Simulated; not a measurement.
# Moving the knobs of a GW run on PtSe2 (1T monolayer)

Aim: change settings of a G0W0 run on PtSe2 (1T monolayer) and see what moves.

Calculated with an electronic-structure code; G0W0 on PBE, plane waves, PAW.

In doubt: GW ran without a cut-off Coulomb interaction for the vacuum (step 5), so the values of those runs are not to be relied on.

### Step 1. Set-up

The cell holds 3 atoms: 1 Pt and 2 Se. Its edges and angles: a = 3.750 Å, b = 3.750 Å, c = 28.400 Å, α = 90.0°, β = 90.0°, γ = 120.0°. Vacuum lies along c.

The structure was relaxed with PBE. The runs that relaxed it are not among those shown. Spin-orbit coupling is left out unless a step names it. The default PAW set here is soft_2. Its files were made with PBE. The Coulomb interaction is cut off across the vacuum.

### Step 2. The base run: 6×6×1 mesh, 421 empty bands, screening to 66 eV

Now the one-shot GW correction: screening in the RPA, then the self-energy of the levels asked for.

Input file input.yaml:

```yaml
crystal:
  lattice:
    - [3.7504907858, 0.0, 0.0]
    - [-1.8752453929, 3.2480202972, 0.0]
    - [0.0, 0.0, 28.4]
  atoms:
    - { symbol: Pt, position: [0.0, 0.0, 0.5] }
    - { symbol: Se, position: [0.3333333333, 0.6666666667, 0.5459659458] }
    - { symbol: Se, position: [0.6666666667, 0.3333333333, 0.4540340542] }
  periodic: [true, true, false]
kpoints:
  mp_grid: { grid: [6, 6, 1] }
hamiltonian:
  xc: pbe
scf:
  occupations: { method: fixed }
gw:
  n_empty_bands: 421
  ecut_chi: 66.0
  qp_bands: [v2, c2]
  qp_kpoints: band_edges
  screening: { model: contour_deformation }
```

Launch:

```console
$ dft run input.yaml --threads 3 --pin off --max-ram 92160MiB --backend cuda --events-out ev --progress --plain --runs-dir out --devices 1 --max-vram 13GiB
```

Numbers of over 12 decimals in the logs are rounded to 6 here.

Output:

```text
GPUs: using 1 of 1 available (devices: 1).
Engine: dft, x86_64-unknown-linux-gnu
Pseudopotentials: kind: paw
Pseudopotential: Pt, paw, valence charge 18, recommended cutoff 420 eV (normal), Pt.paw
Pseudopotential: Se, paw, valence charge 16, recommended cutoff 420 eV (normal), Se.paw
Functional definition: PBE
  parameter kappa = 0.804
  parameter beta = 0.066725
  exchange = pbe_x(kappa = kappa, mu = beta*pi^2/3)
  correlation = pbe_c(beta = beta)
device memory: the entry about to start is reckoned to put 3.0 GiB on a device that reports 36.2 GiB free (of which the cap on the GPU budget leaves the run 13.0 GiB)
GPU FFT provider: cuFFT
GPU libraries: cuBLAS 13.8.2, cuFFT 12.4.0, cuSOLVER 12.3.4
Crystal: 3 atoms, lattice volume = 345.959 Å³
Basis set: ecut = 420 eV, 6803 PW (Γ)
Bands: 30, of which v1, the nominal top of the filled ones, is band 25 counted from 1 (24 counted from 0)
Symmetry: 12 space group operations
Space group: P-3m1 (ITA 164), of the structure as read, at distance tolerance 7.0e-5 Å
k-points: 7 of 36
Non-local potential: Pt, projectors of the file, l = 0: 3, l = 1: 2, l = 2: 2, l = 3: 1
Non-local potential: Se, projectors of the file, l = 0: 2, l = 1: 2, l = 2: 3, l = 3: 1
PAW form: soft (Blöchl's): semilocal exchange-correlation on the pseudo side does not see the compensation charge
PAW one-centre angular grid: Pt, 590 points (default); XC on 64 Gauss nodes
PAW one-centre angular grid: Se, 590 points (default); XC on 64 Gauss nodes
Initial density: superposition of atomic densities (neutral atoms: chi_scale 0, normalization atom), corrected by the library's trained network
Initial wavefunctions: pseudopotential atomic-orbital guess
GPU buffer pool allocated for 139968 grid points (all kernels)
GPU transforms: local potential and band sums: pruned to the plane-wave sphere, on 25×25×192
Functional: x = pbe(κ = 0.804, μ = 0.219515), c = pbe(β = 0.066725)
SCF iter   1: F=—  HF=-23462.364194 eV  |F-HF|=—  |Δ(HF+E_count)|=         —  Δρ=1.38e-3  dr2=6.61e-3  ethr=1.77e-3  ⟨swp⟩=6.6  Hψ=900  notcnv=0  defer=21
preconditioner: auto → Resta (q_TF=auto, 1.976 Å⁻¹)  ε∞=2.0  [insulator: Δε(μ)=1.683 eV  Ē_g=9.312 eV  n_scr=34 (ndim 8)  ℏωp=9.4 eV  f_vac=0.782  ε∞_Penn≈2.0  vacuum switching on, ρ_ref=6.3e-3 e/Å³]
SCF iter   2: F=—  HF=-23462.359274 eV  |F-HF|=—  |Δ(HF+E_count)|=   4.92e-3  Δρ=8.26e-4  dr2=3.84e-3  ethr=1.32e-5  ⟨swp⟩=4.4  Hψ=611  notcnv=0  defer=21
SCF iter   3: F=—  HF=-23462.358830 eV  |F-HF|=—  |Δ(HF+E_count)|=   4.44e-4  Δρ=4.14e-4  dr2=4.74e-4  ethr=7.68e-6  ⟨swp⟩=2.7  Hψ=292  notcnv=0  defer=21
SCF iter   4: F=—  HF=-23462.358965 eV  |F-HF|=—  |Δ(HF+E_count)|=   1.35e-4  Δρ=1.03e-4  dr2=2.24e-5  ethr=9.47e-7  ⟨swp⟩=3.0  Hψ=336  notcnv=0  defer=21
[...]
E_nonlocal   = -990.879413
  E_hartree    = 56346.850519
  E_xc         = -469.374997
  E_vxc        = -498.066510  (∫ρ·V_xc dr)
  E_paw        = -13277.735358  (= ΣΔE_a)
  E_vpaw       = 146.942739  (= ΣTr[D̂ρ^β])
  E_aug_tail   = -0.001003  (compensation charges beyond the density's cutoff)
  E_ewald      = 48127.439908
  E_smearing   = -0.000000  (= −TS)
  E_closure    = 0.000000  (closes the sum)
  Σ components = -23462.358992   (vs F -23462.358992, Δ=0.00e0)
--- Band table (eV; the first three rows and the last of 7) ---
  k-point 0: bands = [... 21 lower, -6.9170, -6.2779, -5.7466, -5.7466, -2.7844, -2.7844, -1.2104 (-1.2105°), -0.4597, ... 1 higher]
  k-point 1: bands = [... 21 lower, -7.6327, -5.9263, -5.8684, -5.8192, -4.0743, -3.0912, -0.3843 (-0.3853°), -0.0498, ... 1 higher]
  k-point 2: bands = [... 21 lower, -7.9547, -7.0553, -6.5793, -6.2521, -3.9458, -3.1328, -0.7342, 0.7748, ... 1 higher]
  k-point 6: bands = [... 21 lower, -8.1951, -7.8905, -6.6770, -6.6770, -3.9179, -3.9179, 0.3763, 2.4466, ... 1 higher]
  ° read free of the cell's end (the report's vacuum.weakly_bound_levels)
--- G₀W₀: contour deformation, 7 samples at zero and on the imaginary axis and 1 off it, 36 q-points, 421 empty bands' worth ---
  eigenvalues of the whole cell's RPA ε∞ on this k-mesh (on a slab, of 1 + 4πα/V) = 1.1644, 4.2689, 4.2689; static W/v taken at q = 0 is 0.453373
  gw.qp_kpoints: band_edges: 6 of 7 stored k-points solved, in 1 pass; an edge of the gap read off the rows below is read off those points alone
    valence top: of the k-points left out ik 3 came nearest to being solved in a further pass, in band 25 (counted from 1, as in the quasiparticle table): it holds the edge there only if its correction is more favourable than any solved in that band by at least 1.322 eV; those differ by 0.053 eV
    conduction bottom: of the k-points left out ik 3 came nearest to being solved in a further pass, in band 26 (counted from 1, as in the quasiparticle table): it holds the edge there only if its correction is more favourable than any solved in that band by at least 0.716 eV; those differ by 0.065 eV
    ik  band        ε_KS         Σx   Σc(E_QP)       V_xc       Z   E_QP_lin       E_QP  E_QP is
     0    24     -5.7466   -17.5991     1.3286   -15.9985  0.7102    -6.0214    -6.0185  root
     0    25     -5.7466   -17.5991     1.3286   -15.9985  0.7102    -6.0214    -6.0185  root
     0    26     -2.7844   -17.0472    -2.9482   -20.5968  0.6750    -2.1595    -2.1831  root
     0    27     -2.7844   -17.0472    -2.9482   -20.5968  0.6750    -2.1595    -2.1831  root
     1    24     -5.8684   -17.5969     1.6750   -15.5869  0.7008    -6.2083    -6.2034  root
     1    25     -5.8192   -19.4455     1.7581   -17.4121  0.7099    -6.0974    -6.0944  root
     1    26     -4.0743   -16.1093    -2.4322   -19.0849  0.7182    -3.5188    -3.5309  root
     1    27     -3.0912   -16.3841    -2.9704   -19.9503  0.6881    -2.4666    -2.4952  root
[...]
6    24     -6.6770   -25.1476     3.4833   -21.3767  0.6841    -6.9692    -6.9647  root
     6    25     -6.6770   -25.1476     3.4833   -21.3767  0.6841    -6.9692    -6.9647  root
     6    26     -3.9179   -15.7898    -2.8387   -19.1964  0.7064    -3.3351    -3.3500  root
     6    27     -3.9179   -15.7898    -2.8387   -19.1964  0.7064    -3.3351    -3.3500  root
[key lines of the parts left out:]
SCF converged after 6 iterations
Free energy (F): -23462.358992 eV
Fermi energy:    -5.746598 eV
```

Wall time 23 s (1 × NVIDIA H100 80GB HBM3 (shared by 6 runs) with 3 threads of AMD EPYC 7R13 (Zen 3), shared host); peak memory 1.7 GiB.

The column dr2 measures how far the density is from self-consistency, as an energy; F and HF (Harris–Foulkes) agree once it is small.

Numbers from this step:

```yaml
bands_summed: 446
plane_waves_in_the_screening_matrix: 451
q_points_in_the_mesh: 36
g0w0_gap_on_the_mesh: 2.488 eV
k_of_the_valence_top: 0, 0, 0
k_of_the_conduction_bottom: 0, 0.1667, 0
starting_gap_on_the_mesh: 1.672 eV
z_at_the_valence_top: 0.7102
z_at_the_conduction_bottom: 0.7182
least_direct_g0w0_gap_on_the_computed_points: 2.564 eV
```

The gap on the mesh goes from 1.67 eV to 2.49 eV, a correction of +0.82 eV. Between the two edge states, bare exchange in place of the xc potential would open the gap by 4.58 eV, and correlation takes back 3.76 eV.

### Step 3. Variant: frequency model

Changes to input.yaml since step 2:

```diff
@@ -21,2 +21,2 @@
   qp_kpoints: band_edges
-  screening: { model: contour_deformation }
+  screening: { model: godby_needs }
```

Output:

```text
GPUs: using 1 of 1 available (devices: 1).
[...]
GPU FFT provider: cuFFT
GPU libraries: cuBLAS 13.8.2, cuFFT 12.4.0, cuSOLVER 12.3.4
Crystal: 3 atoms, lattice volume = 345.959 Å³
Basis set: ecut = 420 eV, 6803 PW (Γ)
Bands: 30, of which v1, the nominal top of the filled ones, is band 25 counted from 1 (24 counted from 0)
[... 1 set-up line as in the run before ...]
[...]
k-points: 7 of 36
[...]
GPU buffer pool allocated for 139968 grid points (all kernels)
[...]
SCF iter   1: F=—  HF=-23462.364194 eV  |F-HF|=—  |Δ(HF+E_count)|=         —  Δρ=1.38e-3  dr2=6.61e-3  ethr=1.77e-3  ⟨swp⟩=6.6  Hψ=900  notcnv=0  defer=21
[...]
SCF iter   6: F=-23462.358992 eV  HF=-23462.358992 eV  |F-HF|=1.04e-7  |Δ(HF+E_count)|=   1.63e-6  Δρ=2.67e-6  dr2=3.67e-8  ethr=2.00e-10  ⟨swp⟩=18.7  Hψ=1406  notcnv=0
SCF 1 converged in 6 iterations: F = -23462.358992 eV  dr2 = 3.67e-8
[...]
0    24     -5.7466   -17.5991     1.2761   -15.9985  0.7798    -6.0718    -6.0710  root
     0    25     -5.7466   -17.5991     1.2761   -15.9985  0.7798    -6.0718    -6.0710  root
     0    26     -2.7844   -17.0472    -2.7448   -20.5968  0.7798    -1.9771    -1.9797  root
     0    27     -2.7844   -17.0472    -2.7448   -20.5968  0.7798    -1.9771    -1.9797  root
     1    24     -5.8684   -17.5969     1.6054   -15.5869  0.7801    -6.2742    -6.2730  root
     1    25     -5.8192   -19.4455     1.7169   -17.4121  0.7808    -6.1364    -6.1356  root
     1    26     -4.0743   -16.1093    -2.3599   -19.0849  0.7898    -3.4560    -3.4586  root
     1    27     -3.0912   -16.3841    -2.8008   -19.9503  0.7811    -2.3226    -2.3256  root
[...]
6    24     -6.6770   -25.1476     3.4399   -21.3767  0.7771    -7.0088    -7.0080  root
     6    25     -6.6770   -25.1476     3.4399   -21.3767  0.7771    -7.0088    -7.0080  root
     6    26     -3.9179   -15.7898    -2.7430   -19.1964  0.7849    -3.2511    -3.2544  root
     6    27     -3.9179   -15.7898    -2.7430   -19.1964  0.7849    -3.2511    -3.2544  root
[key lines of the parts left out:]
SCF converged after 6 iterations
Free energy (F): -23462.358992 eV
Fermi energy:    -5.746598 eV
```

Run time: 26 s. Hardware: 1 × NVIDIA H100 80GB HBM3 (shared by 6 runs) with 3 threads; peak memory 2.2 GiB.

The G0W0 gap on the mesh is 2.612 eV.

Against the base:

| setting | base | variant |
| --- | --- | --- |
| frequency model | contour deformation | plasmon pole |

| quantity | variant | base |
| --- | --- | --- |
| starting gap on the mesh | 1.672 | 1.672 |
| G0W0 gap on the mesh | 2.612 | 2.488 |
| least direct G0W0 gap on the computed points | 2.677 | 2.564 |
| Z at the valence top | 0.780 | 0.710 |
| Z at the conduction bottom | 0.790 | 0.718 |

### Step 4. Variant: taller cell

The cell differs from the one that the last finished run ended in (c 28.400 → 40.400 Å).

Input file input.yaml:

```yaml
crystal:
  lattice:
    - [3.7504907858, 0.0, 0.0]
    - [-1.8752453929, 3.2480202972, 0.0]
    - [0.0, 0.0, 40.4]
  atoms:
    - { symbol: Pt, position: [0.0, 0.0, 0.5] }
    - { symbol: Se, position: [0.3333333333, 0.6666666667, 0.5323126946] }
    - { symbol: Se, position: [0.6666666667, 0.3333333333, 0.4676873054] }
  periodic: [true, true, false]
kpoints:
  mp_grid: { grid: [6, 6, 1] }
hamiltonian:
  xc: pbe
scf:
  occupations: { method: fixed }
gw:
  n_empty_bands: 599
  ecut_chi: 66.0
  qp_bands: [v2, c2]
  qp_kpoints: band_edges
  screening: { model: contour_deformation }
```

Output:

```text
GPUs: using 1 of 1 available (devices: 1).
[...]
GPU FFT provider: cuFFT
GPU libraries: cuBLAS 13.8.2, cuFFT 12.4.0, cuSOLVER 12.3.4
Crystal: 3 atoms, lattice volume = 492.139 Å³
Basis set: ecut = 420 eV, 9675 PW (Γ)
Bands: 30, of which v1, the nominal top of the filled ones, is band 25 counted from 1 (24 counted from 0)
[... 1 set-up line as in the run before ...]
[...]
k-points: 7 of 36
[...]
GPU buffer pool allocated for 209952 grid points (all kernels)
[...]
SCF iter   1: F=—  HF=-23462.365871 eV  |F-HF|=—  |Δ(HF+E_count)|=         —  Δρ=1.17e-3  dr2=6.96e-3  ethr=1.77e-3  ⟨swp⟩=6.3  Hψ=896  notcnv=0  defer=21
[...]
SCF iter   7: F=-23462.359026 eV  HF=-23462.359026 eV  |F-HF|=1.17e-8  |Δ(HF+E_count)|=   1.70e-9  Δρ=1.38e-6  dr2=1.19e-8  ethr=2.00e-10  ⟨swp⟩=23.0  Hψ=1158  notcnv=0
SCF 1 converged in 7 iterations: F = -23462.359026 eV  dr2 = 1.19e-8
[...]
0    24     -5.7466   -17.5990     1.3259   -15.9985  0.7102    -6.0242    -6.0213  root
     0    25     -5.7466   -17.5990     1.3259   -15.9985  0.7102    -6.0242    -6.0213  root
     0    26     -2.7845   -17.0472    -2.9504   -20.5967  0.6750    -2.1618    -2.1853  root
     0    27     -2.7845   -17.0472    -2.9504   -20.5967  0.6750    -2.1618    -2.1853  root
     1    24     -5.8684   -17.5952     1.6731   -15.5855  0.7008    -6.2099    -6.2049  root
     1    25     -5.8192   -19.4454     1.7555   -17.4121  0.7099    -6.1001    -6.0970  root
     1    26     -4.0743   -16.1093    -2.4339   -19.0849  0.7182    -3.5207    -3.5327  root
     1    27     -3.0912   -16.3840    -2.9723   -19.9503  0.6880    -2.4688    -2.4972  root
[...]
6    24     -6.6771   -25.1475     3.4816   -21.3766  0.6841    -6.9708    -6.9663  root
     6    25     -6.6771   -25.1475     3.4816   -21.3766  0.6841    -6.9708    -6.9663  root
     6    26     -3.9179   -15.7898    -2.8401   -19.1963  0.7064    -3.3366    -3.3515  root
     6    27     -3.9179   -15.7898    -2.8401   -19.1963  0.7064    -3.3366    -3.3515  root
[key lines of the parts left out:]
SCF converged after 7 iterations
Free energy (F): -23462.359026 eV
Fermi energy:    -5.746603 eV
```

Wall time 40 s (1 × NVIDIA H100 80GB HBM3 (shared by 6 runs) with 3 threads); peak memory 2.5 GiB; 54 s of CPU time.

The G0W0 gap on the mesh is 2.489 eV.

Against the base:

| setting | base | variant |
| --- | --- | --- |
| empty bands | 421 | 599 |
| cell height (Å) | 28.4 | 40.4 |

| quantity | variant | base |
| --- | --- | --- |
| starting gap on the mesh | 1.672 | 1.672 |
| G0W0 gap on the mesh | 2.489 | 2.488 |
| least direct G0W0 gap on the computed points | 2.564 | 2.564 |
| Z at the valence top | 0.710 | 0.710 |
| Z at the conduction bottom | 0.718 | 0.718 |

### Step 5. Variant: repeated sheets, Coulomb interaction not cut

The cell differs from the one that the last finished run ended in (c 40.400 → 14.600 Å).

Input file input.yaml:

```yaml
crystal:
  lattice:
    - [3.7504907858, 0.0, 0.0]
    - [-1.8752453929, 3.2480202972, 0.0]
    - [0.0, 0.0, 14.6]
  atoms:
    - { symbol: Pt, position: [0.0, 0.0, 0.5] }
    - { symbol: Se, position: [0.3333333333, 0.6666666667, 0.5894132097] }
    - { symbol: Se, position: [0.6666666667, 0.3333333333, 0.4105867903] }
  periodic: [true, true, true]
kpoints:
  mp_grid: { grid: [6, 6, 1] }
hamiltonian:
  xc: pbe
scf:
  occupations: { method: fixed }
gw:
  n_empty_bands: 216
  ecut_chi: 66.0
  qp_bands: [v2, c2]
  qp_kpoints: band_edges
  screening: { model: contour_deformation }
```

Output:

```text
GPUs: using 1 of 1 available (devices: 1).
[...]
GPU FFT provider: cuFFT
GPU libraries: cuBLAS 13.8.2, cuFFT 12.4.0, cuSOLVER 12.3.4
Crystal: 3 atoms, lattice volume = 177.852 Å³
Basis set: ecut = 420 eV, 3517 PW (Γ)
Bands: 30, of which v1, the nominal top of the filled ones, is band 25 counted from 1 (24 counted from 0)
[... 1 set-up line as in the run before ...]
[...]
k-points: 7 of 36
[...]
GPU buffer pool allocated for 72900 grid points (all kernels)
[...]
SCF iter   1: F=—  HF=-23462.359744 eV  |F-HF|=—  |Δ(HF+E_count)|=         —  Δρ=1.92e-3  dr2=6.79e-3  ethr=1.77e-3  ⟨swp⟩=5.0  Hψ=767  notcnv=0  defer=20
[...]
SCF iter   7: F=-23462.358983 eV  HF=-23462.358983 eV  |F-HF|=1.33e-8  |Δ(HF+E_count)|=   7.44e-8  Δρ=2.37e-6  dr2=1.25e-8  ethr=2.00e-10  ⟨swp⟩=11.3  Hψ=799  notcnv=0
SCF 1 converged in 7 iterations: F = -23462.358983 eV  dr2 = 1.25e-8
[...]
0    24      0.3722   -17.6276     1.4280   -15.9985  0.7150     0.1697     0.1711  root
     0    25      0.3722   -17.6276     1.4280   -15.9985  0.7150     0.1697     0.1711  root
     0    26      3.3343   -17.0214    -2.9896   -20.5967  0.6793     3.9412     3.9200  root
     0    27      3.3343   -17.0214    -2.9896   -20.5967  0.6793     3.9412     3.9200  root
     1    24      0.2504   -17.6166     1.7665   -15.5854  0.7051    -0.0170    -0.0143  root
     1    25      0.2996   -19.4681     1.8555   -17.4121  0.7147     0.0978     0.0992  root
     1    26      2.0445   -16.0976    -2.4642   -19.0850  0.7231     2.5774     2.5677  root
     1    27      3.0276   -16.3619    -3.0084   -19.9503  0.6925     3.6325     3.6076  root
[...]
6    24     -0.5582   -25.1629     3.5794   -21.3767  0.6885    -0.7670    -0.7650  root
     6    25     -0.5582   -25.1629     3.5794   -21.3767  0.6885    -0.7670    -0.7650  root
     6    26      2.2009   -15.7693    -2.8793   -19.1963  0.7110     2.7609     2.7486  root
     6    27      2.2009   -15.7693    -2.8793   -19.1963  0.7110     2.7609     2.7486  root
[key lines of the parts left out:]
SCF converged after 7 iterations
Free energy (F): -23462.358983 eV
Fermi energy:    0.372202 eV
```

The job ended after 7.1 s (1 × NVIDIA H100 80GB HBM3 (shared by 6 runs) with 3 threads; peak memory 1.2 GiB).

Against the base:

| setting | base | variant |
| --- | --- | --- |
| empty bands | 421 | 216 |
| cell height (Å) | 28.4 | 14.6 |
| Coulomb cut-off | across the vacuum | none |

| quantity | variant | base |
| --- | --- | --- |
| starting gap on the mesh | 1.672 | 1.672 |
| G0W0 gap on the mesh | 2.397 | 2.488 |
| least direct G0W0 gap on the computed points | 2.469 | 2.564 |
| Z at the valence top | 0.715 | 0.710 |
| Z at the conduction bottom | 0.723 | 0.718 |

### Step 6. Summary of results

- base: 2.49 eV, 23 s
- frequency model: 2.61 eV, 26 s
- taller cell: 2.49 eV, 40 s
- repeated sheets, Coulomb interaction not cut: 2.40 eV, 7.1 s

What this shows: Frequency model: the gap moves by +0.12 eV. Taller cell: the gap moves by +0.001 eV. The variant differs from the base in empty bands and cell height together, so the change can't be laid to one of them. Repeated sheets, Coulomb interaction not cut: the gap moves by −0.09 eV and the time by a factor of 0.31; such settings are too crude to quote. The variant differs from the base in empty bands, cell height and Coulomb cut-off together, so the change can't be laid to one of them. All runs here use a coarse mesh and modest cutoffs; they test settings and are not final values. The mesh in the plane is coarse for a sheet; gap and any exciton binding can still move on denser ones. The runs have no spin polarisation. For a closed low-spin shell that is the natural state; where a d or f shell is open it is a constraint, and the gap is then not the crystal's own. With d states at the gap, one-shot GW leans hard on its start. The many-body steps are scalar-relativistic: spin-orbit coupling is not in them.

[Paths, hosts, dates, memory and timing lines, banners, echoed tables and standing remarks are left out of the program output.]

[Logs are printed without paths, hosts, clocks, repeated set-up lines and the standing remarks that a program may print on its own settings, such as how far it seeks lower states.]

[Runs of the session that timed out or met a known fault of the program may be left out.]

[Cells called generated may have been cut or substituted from an entry of the Crystallography Open Database or the Materials Project.]

[Hosts, paths, dates, database ids (printed as entryN), source tags and the programs' standing remarks are cut or masked in the printed files.]
